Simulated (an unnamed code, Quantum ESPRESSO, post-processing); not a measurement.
# Basis and cost in pwcond: vacuum gap of 4.5 Å between two Na(110) faces, part 4 of 4

Wanted: accuracy against time for the layer-matching basis. The junction: vacuum gap of 4.5 Å between two Na(110) faces.

Quantum ESPRESSO 7.5; plane-wave DFT, PBE, GBRV ultrasoft pseudopotentials; cross-check by the unnamed code with PAW datasets.

So far. Step 2 (Ground state): The run needed 10 iterations to bring the estimated error under 1e-07 Ry; the largest force on any atom, held or free, is 0.13 eV/Å. Step 5 (The open system: ewind 4 Ry, epsproj 1e-05, nz1 7): T at the Fermi level is 0.4679 against 0.4676 in the largest basis.

## (6) Transmission with pwcond.x: ewind 4 Ry, epsproj 1e-05, nz1 3

Level of this step: transmission by pwcond, lead and junction from one cell; plane-wave DFT, PBE, GBRV ultrasoft pseudopotentials (Quantum ESPRESSO).

w4_p1e-05_n3.in

```
&inputcond
  outdir = './out'
  prefixt = 'scf'
  tran_file = 'w4_p1e-05_n3.dat'
  bdl = 1.4142135619
  bds = 8.8496031643
  ikind = 1
  ewind = 4.0
  epsproj = 1e-05
  nz1 = 3
  energy0 = 0.4
  denergy = -0.4
/
13
  0.00000000 0.00000000 0.02777778
  0.00000000 0.16666667 0.05555556
  0.00000000 0.33333333 0.05555556
  0.00000000 0.50000000 0.02777778
  0.16666667 0.00000000 0.11111111
  0.16666667 0.33333333 0.11111111
  0.16666667 0.50000000 0.11111111
  0.33333333 0.00000000 0.11111111
  0.33333333 0.16666667 0.05555556
  0.33333333 0.50000000 0.11111111
  0.33333333 0.66666667 0.05555556
  0.50000000 0.00000000 0.05555556
  0.50000000 0.16666667 0.11111111
3
```

Launch:

```bash
OMP_NUM_THREADS=1 mpirun -n 4 pwcond.x -in w4_p1e-05_n3.in > w4_p1e-05_n3.out
```

The log of the run:

```text
[banner, memory and clock lines left out]
Program PWCOND v.7.5 starts
[citation notice left out]

[...]
./out/scf.save/

     IMPORTANT: XC functional enforced from input :
     Exchange-correlation= PBE
                           (   1   4   3   4   0   0   0)
     Any further DFT definition will be discarded
     Please, verify this is what you really want

     Reading collected, re-writing distributed wavefunctions

===== INPUT FILE containing all the regions =====

     GEOMETRY:

     lattice parameter (alat)  =       7.9368  a.u.
[...]
---  E-Ef =   -0.4000000  k =    0.5000000   0.1666667
---  ie =          3  ik =         13
 Nchannels of the left tip =            1
 Right moving states:
   k1(2pi/a)   k2(2pi/a)   E-Ef (eV)
   0.3873807   0.0000182  -0.4000000
 Left moving states:
   k1(2pi/a)   k2(2pi/a)   E-Ef (eV)
  -0.3873808   0.0000182  -0.4000000

 to transmit
 Band j to band i transmissions and reflections:
    j         i     |T_ij|^2    |R_ij|^2

    1 -->     1     0.26119     0.73881
   Total T_j, R_j =    0.26119  0.73881

E-Ef(ev), T(x2 spins) =   -0.4000000   0.5223855
   T_tot     0.40000      0.11745E+01
   T_tot     0.00000      0.93710E+00
   T_tot    -0.40000      0.74457E+00

[...]
```

Hardware: 4 MPI ranks of Arm Neoverse V1, shared host.

Numbers from this step:

| Property | Result |
| --- | --- |
| transmission at the Fermi level, one spin | 0.4685 |
| conductance | 0.4685 G₀ |

Per spin; mean over the k mesh across the current. The open channels, zone mean by energy, zero at the Fermi level:

```tsv
energy (eV)	open channels, zone mean
-0.400	0.75
0.000	0.972
0.400	0.972
```

Per spin; mean over the k mesh across the current. The transmission, zone mean by energy, zero at the Fermi level:

```tsv
energy (eV)	transmission, zone mean
-0.400	0.372
0.000	0.469
0.400	0.587
```

At 0.000 eV; k in fractions of b1, b2. Transmission by k point:

```tsv
k1	k2	weight	t	channels
0	0	0.02778	0.9635	1
0	0.1667	0.05556	0.8806	1
0	0.3333	0.05556	0.5221	1
0	0.5	0.02778	0	0
0.1667	0	0.1111	0.904	1
0.1667	0.3333	0.1111	0.6771	1
0.1667	0.5	0.1111	0.04739	1
0.3333	0	0.1111	0.6428	1
0.3333	0.1667	0.05556	0.7788	1
0.3333	0.5	0.1111	0.2036	1
0.3333	0.6667	0.05556	0	0
0.5	0	0.05556	0.0919	2
0.5	0.1667	0.1111	0.3643	1
```

T at the Fermi level is 0.4685 against 0.4676 in the largest basis.

## (7) The open system: ewind 4 Ry, epsproj 1e-05, nz1 1

w4_p1e-05_n1.in is the input of step 6 with these lines changed:

```diff
@@ -3,3 +3,3 @@
   prefixt = 'scf'
-  tran_file = 'w4_p1e-05_n3.dat'
+  tran_file = 'w4_p1e-05_n1.dat'
   bdl = 1.4142135619
@@ -9,3 +9,3 @@
   epsproj = 1e-05
-  nz1 = 3
+  nz1 = 1
   energy0 = 0.4
```

Launch:

```bash
OMP_NUM_THREADS=1 mpirun -n 4 pwcond.x -in w4_p1e-05_n1.in > w4_p1e-05_n1.out
```

The log of the run:

```text
[banner, memory and clock lines left out]
Program PWCOND v.7.5 starts
[citation notice left out]

[...]
./out/scf.save/

     IMPORTANT: XC functional enforced from input :
     Exchange-correlation= PBE
                           (   1   4   3   4   0   0   0)
     Any further DFT definition will be discarded
     Please, verify this is what you really want

     Reading collected, re-writing distributed wavefunctions

===== INPUT FILE containing all the regions =====

     GEOMETRY:

     lattice parameter (alat)  =       7.9368  a.u.
[...]
---  E-Ef =   -0.4000000  k =    0.5000000   0.1666667
---  ie =          3  ik =         13
 Nchannels of the left tip =            1
 Right moving states:
   k1(2pi/a)   k2(2pi/a)   E-Ef (eV)
   0.3715331   0.0000198  -0.4000000
 Left moving states:
   k1(2pi/a)   k2(2pi/a)   E-Ef (eV)
  -0.3715332   0.0000198  -0.4000000

 to transmit
 Band j to band i transmissions and reflections:
    j         i     |T_ij|^2    |R_ij|^2

    1 -->     1     0.25329     0.74671
   Total T_j, R_j =    0.25329  0.74671

E-Ef(ev), T(x2 spins) =   -0.4000000   0.5065865
   T_tot     0.40000      0.11716E+01
   T_tot     0.00000      0.92789E+00
   T_tot    -0.40000      0.73853E+00

[...]
```

Numbers from this step:

| Quantity | Value |
| --- | --- |
| transmission at the Fermi level, one spin | 0.4639 |
| conductance | 0.4639 G₀ |

Per spin; mean over the k mesh across the current. The open channels, zone mean by energy, zero at the Fermi level:

```tsv
energy (eV)	open channels, zone mean
-0.400	0.639
0.000	0.972
0.400	0.972
```

Per spin; mean over the k mesh across the current. Table of transmission, zone mean by energy, zero at the Fermi level:

```tsv
energy (eV)	transmission, zone mean
-0.400	0.369
0.000	0.464
0.400	0.586
```

At 0.000 eV; k in fractions of b1, b2. Transmission by k point:

```tsv
k1	k2	weight	t	channels
0	0	0.02778	0.9619	1
0	0.1667	0.05556	0.881	1
0	0.3333	0.05556	0.5178	1
0	0.5	0.02778	0	0
0.1667	0	0.1111	0.9037	1
0.1667	0.3333	0.1111	0.6766	1
0.1667	0.5	0.1111	0.02956	1
0.3333	0	0.1111	0.644	1
0.3333	0.1667	0.05556	0.7798	1
0.3333	0.5	0.1111	0.1983	1
0.3333	0.6667	0.05556	0	0
0.5	0	0.05556	0.05587	2
0.5	0.1667	0.1111	0.3657	1
```

T at the Fermi level is 0.4639 against 0.4676 in the largest basis.

## (8) The open system: ewind 4 Ry, epsproj 0.001, nz1 7

w4_p0.001_n7.in is the input of step 7 with these lines changed:

```diff
@@ -3,3 +3,3 @@
   prefixt = 'scf'
-  tran_file = 'w4_p1e-05_n1.dat'
+  tran_file = 'w4_p0.001_n7.dat'
   bdl = 1.4142135619
@@ -8,4 +8,4 @@
   ewind = 4.0
-  epsproj = 1e-05
-  nz1 = 1
+  epsproj = 0.001
+  nz1 = 7
   energy0 = 0.4
```

Launch:

```bash
OMP_NUM_THREADS=1 mpirun -n 4 pwcond.x -in w4_p0.001_n7.in > w4_p0.001_n7.out
```

The log of the run:

```text
[banner, memory and clock lines left out]
Program PWCOND v.7.5 starts
[citation notice left out]

[...]
./out/scf.save/

     IMPORTANT: XC functional enforced from input :
     Exchange-correlation= PBE
                           (   1   4   3   4   0   0   0)
     Any further DFT definition will be discarded
     Please, verify this is what you really want

     Reading collected, re-writing distributed wavefunctions

===== INPUT FILE containing all the regions =====

     GEOMETRY:

     lattice parameter (alat)  =       7.9368  a.u.
[...]
---  E-Ef =   -0.4000000  k =    0.5000000   0.1666667
---  ie =          3  ik =         13
 Nchannels of the left tip =            1
 Right moving states:
   k1(2pi/a)   k2(2pi/a)   E-Ef (eV)
   0.3844270   0.0000181  -0.4000000
 Left moving states:
   k1(2pi/a)   k2(2pi/a)   E-Ef (eV)
  -0.3844271   0.0000181  -0.4000000

 to transmit
 Band j to band i transmissions and reflections:
    j         i     |T_ij|^2    |R_ij|^2

    1 -->     1     0.25906     0.74094
   Total T_j, R_j =    0.25906  0.74094

E-Ef(ev), T(x2 spins) =   -0.4000000   0.5181106
   T_tot     0.40000      0.11735E+01
   T_tot     0.00000      0.93444E+00
   T_tot    -0.40000      0.74260E+00

[...]
```

Numbers from this step:

| Property | Result |
| --- | --- |
| transmission at the Fermi level, one spin | 0.4672 |
| conductance | 0.4672 G₀ |

Per spin; mean over the k mesh across the current. Open channels, zone mean against energy, zero at the Fermi level:

```tsv
energy (eV)	open channels, zone mean
-0.400	0.75
0.000	0.972
0.400	0.972
```

Per spin; mean over the k mesh across the current. Table of transmission, zone mean by energy, zero at the Fermi level:

```tsv
energy (eV)	transmission, zone mean
-0.400	0.371
0.000	0.467
0.400	0.587
```

T at the Fermi level is 0.4672 against 0.4676 in the largest basis.

## (9) Transmission with pwcond.x: ewind 2 Ry, epsproj 1e-05, nz1 7

w2_p1e-05_n7.in is the input of step 8 with these lines changed:

```diff
@@ -3,3 +3,3 @@
   prefixt = 'scf'
-  tran_file = 'w4_p0.001_n7.dat'
+  tran_file = 'w2_p1e-05_n7.dat'
   bdl = 1.4142135619
@@ -7,4 +7,4 @@
   ikind = 1
-  ewind = 4.0
-  epsproj = 0.001
+  ewind = 2.0
+  epsproj = 1e-05
   nz1 = 7
```

Launch:

```bash
OMP_NUM_THREADS=1 mpirun -n 4 pwcond.x -in w2_p1e-05_n7.in > w2_p1e-05_n7.out
```

The log of the run:

```text
[banner, memory and clock lines left out]
Program PWCOND v.7.5 starts
[citation notice left out]

[...]
./out/scf.save/

     IMPORTANT: XC functional enforced from input :
     Exchange-correlation= PBE
                           (   1   4   3   4   0   0   0)
     Any further DFT definition will be discarded
     Please, verify this is what you really want

     Reading collected, re-writing distributed wavefunctions

===== INPUT FILE containing all the regions =====

     GEOMETRY:

     lattice parameter (alat)  =       7.9368  a.u.
[...]
---  E-Ef =   -0.4000000  k =    0.5000000   0.1666667
---  ie =          3  ik =         13
 Nchannels of the left tip =            1
 Right moving states:
   k1(2pi/a)   k2(2pi/a)   E-Ef (eV)
   0.3889992   0.0000181  -0.4000000
 Left moving states:
   k1(2pi/a)   k2(2pi/a)   E-Ef (eV)
  -0.3889993   0.0000181  -0.4000000

 to transmit
 Band j to band i transmissions and reflections:
    j         i     |T_ij|^2    |R_ij|^2

    1 -->     1     0.26196     0.73804
   Total T_j, R_j =    0.26196  0.73804

E-Ef(ev), T(x2 spins) =   -0.4000000   0.5239216
   T_tot     0.40000      0.11747E+01
   T_tot     0.00000      0.93575E+00
   T_tot    -0.40000      0.74520E+00

[...]
```

Read from the output:

* transmission at the Fermi level, one spin: 0.4679
* conductance: 0.4679 G₀

Per spin; mean over the k mesh across the current. Open channels, zone mean against energy, zero at the Fermi level:

```tsv
energy (eV)	open channels, zone mean
-0.400	0.75
0.000	0.972
0.400	0.972
```

Per spin; mean over the k mesh across the current. The transmission, zone mean by energy, zero at the Fermi level:

```tsv
energy (eV)	transmission, zone mean
-0.400	0.373
0.000	0.468
0.400	0.587
```

At 0.000 eV; k in fractions of b1, b2. Transmission by k point:

```tsv
k1	k2	weight	t	channels
0	0	0.02778	0.9636	1
0	0.1667	0.05556	0.8805	1
0	0.3333	0.05556	0.5224	1
0	0.5	0.02778	0	0
0.1667	0	0.1111	0.904	1
0.1667	0.3333	0.1111	0.6772	1
0.1667	0.5	0.1111	0.04905	1
0.3333	0	0.1111	0.6428	1
0.3333	0.1667	0.05556	0.7786	1
0.3333	0.5	0.1111	0.2042	1
0.3333	0.6667	0.05556	0	0
0.5	0	0.05556	0.09528	2
0.5	0.1667	0.1111	0.3543	1
```

T at the Fermi level is 0.4679 against 0.4676 in the largest basis.

## (10) Transmission with pwcond.x

w1_p0.001_n5.in is the input of step 9 with these lines changed:

```diff
@@ -3,3 +3,3 @@
   prefixt = 'scf'
-  tran_file = 'w2_p1e-05_n7.dat'
+  tran_file = 'w1_p0.001_n5.dat'
   bdl = 1.4142135619
@@ -7,5 +7,5 @@
   ikind = 1
-  ewind = 2.0
-  epsproj = 1e-05
-  nz1 = 7
+  ewind = 1.0
+  epsproj = 0.001
+  nz1 = 5
   energy0 = 0.4
```

Launch:

```bash
OMP_NUM_THREADS=1 mpirun -n 4 pwcond.x -in w1_p0.001_n5.in > w1_p0.001_n5.out
```

The log of the run:

```text
[banner, memory and clock lines left out]
Program PWCOND v.7.5 starts
[citation notice left out]

[...]
./out/scf.save/

     IMPORTANT: XC functional enforced from input :
     Exchange-correlation= PBE
                           (   1   4   3   4   0   0   0)
     Any further DFT definition will be discarded
     Please, verify this is what you really want

     Reading collected, re-writing distributed wavefunctions

===== INPUT FILE containing all the regions =====

     GEOMETRY:

     lattice parameter (alat)  =       7.9368  a.u.
[...]
---  E-Ef =   -0.4000000  k =    0.5000000   0.1666667
---  ie =          3  ik =         13
 Nchannels of the left tip =            1
 Right moving states:
   k1(2pi/a)   k2(2pi/a)   E-Ef (eV)
   0.3795954   0.0000184  -0.4000000
 Left moving states:
   k1(2pi/a)   k2(2pi/a)   E-Ef (eV)
  -0.3795955   0.0000184  -0.4000000

 to transmit
 Band j to band i transmissions and reflections:
    j         i     |T_ij|^2    |R_ij|^2

    1 -->     1     0.25654     0.74346
   Total T_j, R_j =    0.25654  0.74346

E-Ef(ev), T(x2 spins) =   -0.4000000   0.5130756
   T_tot     0.40000      0.11690E+01
   T_tot     0.00000      0.91845E+00
   T_tot    -0.40000      0.73831E+00

[...]
```

The run finished, but its numbers are not taken as the system's. The fault: channel counts that differ from the second code's on over 12 % of the mesh's weight.

## (11) Transmission with pwcond.x: ewind 1 Ry, epsproj 1e-05, nz1 7

w1_p1e-05_n7.in is the input of step 10 with these lines changed:

```diff
@@ -3,3 +3,3 @@
   prefixt = 'scf'
-  tran_file = 'w1_p0.001_n5.dat'
+  tran_file = 'w1_p1e-05_n7.dat'
   bdl = 1.4142135619
@@ -8,4 +8,4 @@
   ewind = 1.0
-  epsproj = 0.001
-  nz1 = 5
+  epsproj = 1e-05
+  nz1 = 7
   energy0 = 0.4
```

Launch:

```bash
OMP_NUM_THREADS=1 mpirun -n 4 pwcond.x -in w1_p1e-05_n7.in > w1_p1e-05_n7.out
```

The log of the run:

```text
[banner, memory and clock lines left out]
Program PWCOND v.7.5 starts
[citation notice left out]

[...]
./out/scf.save/

     IMPORTANT: XC functional enforced from input :
     Exchange-correlation= PBE
                           (   1   4   3   4   0   0   0)
     Any further DFT definition will be discarded
     Please, verify this is what you really want

     Reading collected, re-writing distributed wavefunctions

===== INPUT FILE containing all the regions =====

     GEOMETRY:

     lattice parameter (alat)  =       7.9368  a.u.
[...]
---  E-Ef =   -0.4000000  k =    0.5000000   0.1666667
---  ie =          3  ik =         13
 Nchannels of the left tip =            1
 Right moving states:
   k1(2pi/a)   k2(2pi/a)   E-Ef (eV)
   0.3889043   0.0000181  -0.4000000
 Left moving states:
   k1(2pi/a)   k2(2pi/a)   E-Ef (eV)
  -0.3889044   0.0000181  -0.4000000

 to transmit
 Band j to band i transmissions and reflections:
    j         i     |T_ij|^2    |R_ij|^2

    1 -->     1     0.26191     0.73809
   Total T_j, R_j =    0.26191  0.73809

E-Ef(ev), T(x2 spins) =   -0.4000000   0.5238155
   T_tot     0.40000      0.11747E+01
   T_tot     0.00000      0.93592E+00
   T_tot    -0.40000      0.74515E+00

[...]
```

Hardware: 4 MPI ranks.

Numbers from this step:

| Property | Result |
| --- | --- |
| transmission at the Fermi level, one spin | 0.4680 |
| conductance | 0.4680 G₀ |

Per spin; mean over the k mesh across the current. The open channels, zone mean by energy, zero at the Fermi level:

```tsv
energy (eV)	open channels, zone mean
-0.400	0.75
0.000	0.972
0.400	0.972
```

Per spin; mean over the k mesh across the current. Table of transmission, zone mean by energy, zero at the Fermi level:

```tsv
energy (eV)	transmission, zone mean
-0.400	0.373
0.000	0.468
0.400	0.587
```

At 0.000 eV; k in fractions of b1, b2. Transmission by k point:

```tsv
k1	k2	weight	t	channels
0	0	0.02778	0.9636	1
0	0.1667	0.05556	0.8805	1
0	0.3333	0.05556	0.5223	1
0	0.5	0.02778	0	0
0.1667	0	0.1111	0.904	1
0.1667	0.3333	0.1111	0.6772	1
0.1667	0.5	0.1111	0.04876	1
0.3333	0	0.1111	0.6428	1
0.3333	0.1667	0.05556	0.7787	1
0.3333	0.5	0.1111	0.2041	1
0.3333	0.6667	0.05556	0	0
0.5	0	0.05556	0.09513	2
0.5	0.1667	0.1111	0.3555	1
```

T at the Fermi level is 0.4680 against 0.4676 in the largest basis.

## (12) Transmission with pwcond.x

w0.5_p0.01_n3.in is the input of step 11 with these lines changed:

```diff
@@ -3,3 +3,3 @@
   prefixt = 'scf'
-  tran_file = 'w1_p1e-05_n7.dat'
+  tran_file = 'w0.5_p0.01_n3.dat'
   bdl = 1.4142135619
@@ -7,5 +7,5 @@
   ikind = 1
-  ewind = 1.0
-  epsproj = 1e-05
-  nz1 = 7
+  ewind = 0.5
+  epsproj = 0.01
+  nz1 = 3
   energy0 = 0.4
```

Launch:

```bash
OMP_NUM_THREADS=1 mpirun -n 4 pwcond.x -in w0.5_p0.01_n3.in > w0.5_p0.01_n3.out
```

The log of the run:

```text
[banner, memory and clock lines left out]
Program PWCOND v.7.5 starts
[citation notice left out]

[...]
./out/scf.save/

     IMPORTANT: XC functional enforced from input :
     Exchange-correlation= PBE
                           (   1   4   3   4   0   0   0)
     Any further DFT definition will be discarded
     Please, verify this is what you really want

     Reading collected, re-writing distributed wavefunctions

===== INPUT FILE containing all the regions =====

     GEOMETRY:

     lattice parameter (alat)  =       7.9368  a.u.
[...]
---  E-Ef =   -0.4000000  k =    0.5000000   0.1666667
---  ie =          3  ik =         13
 Nchannels of the left tip =            1
 Right moving states:
   k1(2pi/a)   k2(2pi/a)   E-Ef (eV)
   0.4348263   0.0000297  -0.4000000
 Left moving states:
   k1(2pi/a)   k2(2pi/a)   E-Ef (eV)
  -0.4348265   0.0000297  -0.4000000

 to transmit
 Band j to band i transmissions and reflections:
    j         i     |T_ij|^2    |R_ij|^2

    1 -->     1     0.12391     0.87609
   Total T_j, R_j =    0.12391  0.87609

E-Ef(ev), T(x2 spins) =   -0.4000000   0.2478102
   T_tot     0.40000      0.70378E+00
   T_tot     0.00000      0.61108E+00
   T_tot    -0.40000      0.57816E+00

[...]
```

The run finished, but its numbers are not taken as the system's. The fault: channel counts that differ from the second code's on over 12 % of the mesh's weight.

## (13) All levels side by side

All levels:

```tsv
step	T at the Fermi level, per spin	r.m.s. T(E) from the first	CPU time of the step (s)	peak memory (GiB)
ewind 6, epsproj 1e-07, nz1 11	0.4676	0	-	-
unnamed code	0.4782	0.00724	128.2	1.177
ewind 4, epsproj 1e-05, nz1 7	0.4679	1.76e-4	-	-
ewind 4, epsproj 1e-05, nz1 3	0.4685	6.01e-4	-	-
ewind 4, epsproj 1e-05, nz1 1	0.4639	0.003009	-	-
ewind 4, epsproj 0.001, nz1 7	0.4672	8.88e-4	-	-
ewind 2, epsproj 1e-05, nz1 7	0.4679	1.72e-4	-	-
ewind 1, epsproj 0.001, nz1 5	0.4592	0.005492	-	-
ewind 1, epsproj 1e-05, nz1 7	0.468	2.22e-4	-	-
ewind 0.5, epsproj 0.01, nz1 3	0.3055	0.1719	-	-
```

Ewind / epsproj / nz1: the largest basis, the customary one, the two farthest from the largest, and the second code. Transmission, zone mean against energy, zero at the Fermi level:

```tsv
energy (eV)	6 / 1e-07 / 11	unnamed code	4 / 1e-05 / 7	1 / 0.001 / 5	0.5 / 0.01 / 3
-0.400	0.373	0.377	0.373	0.369	0.289
0.000	0.468	0.478	0.468	0.459	0.306
0.400	0.587	0.593	0.587	0.584	0.352
```

## (14) Summary of results

| Quantity | Value |
| --- | --- |
| transmission at the Fermi level, largest basis | 0.468 |
| cheapest basis, among runs without a fault, whose r.m.s. error is under 2 % of that T | ewind 1, epsproj 1e-05, nz1 7 |
| transmission at the Fermi level by the unnamed code | 0.478 |

**Reading.** The largest basis gives T = 0.468 at the Fermi level; ewind 1, epsproj 1e-05, nz1 7 keeps the r.m.s. error of the curve under 2 % of that value at the least cost among the runs without a fault. The farthest setting is ewind 0.5, epsproj 0.01, nz1 3, 0.17 away in r.m.s. transmission. The geometry is as built and the leads are short. Times come from a shared host.

[Logs are printed without paths, hosts, clocks, repeated set-up lines and the standing remarks that a program may print on its own settings, such as how far it seeks lower states.]

[Hosts, paths, dates, database ids (printed as entryN), source tags and the programs' standing remarks are cut or masked in the printed files.]

[Maps of the electrostatic potential energy from the unnamed code leave out the sawtooth potential of an applied field or a dipole correction, so their vacuum need not be flat; planar profiles and work functions include it.]
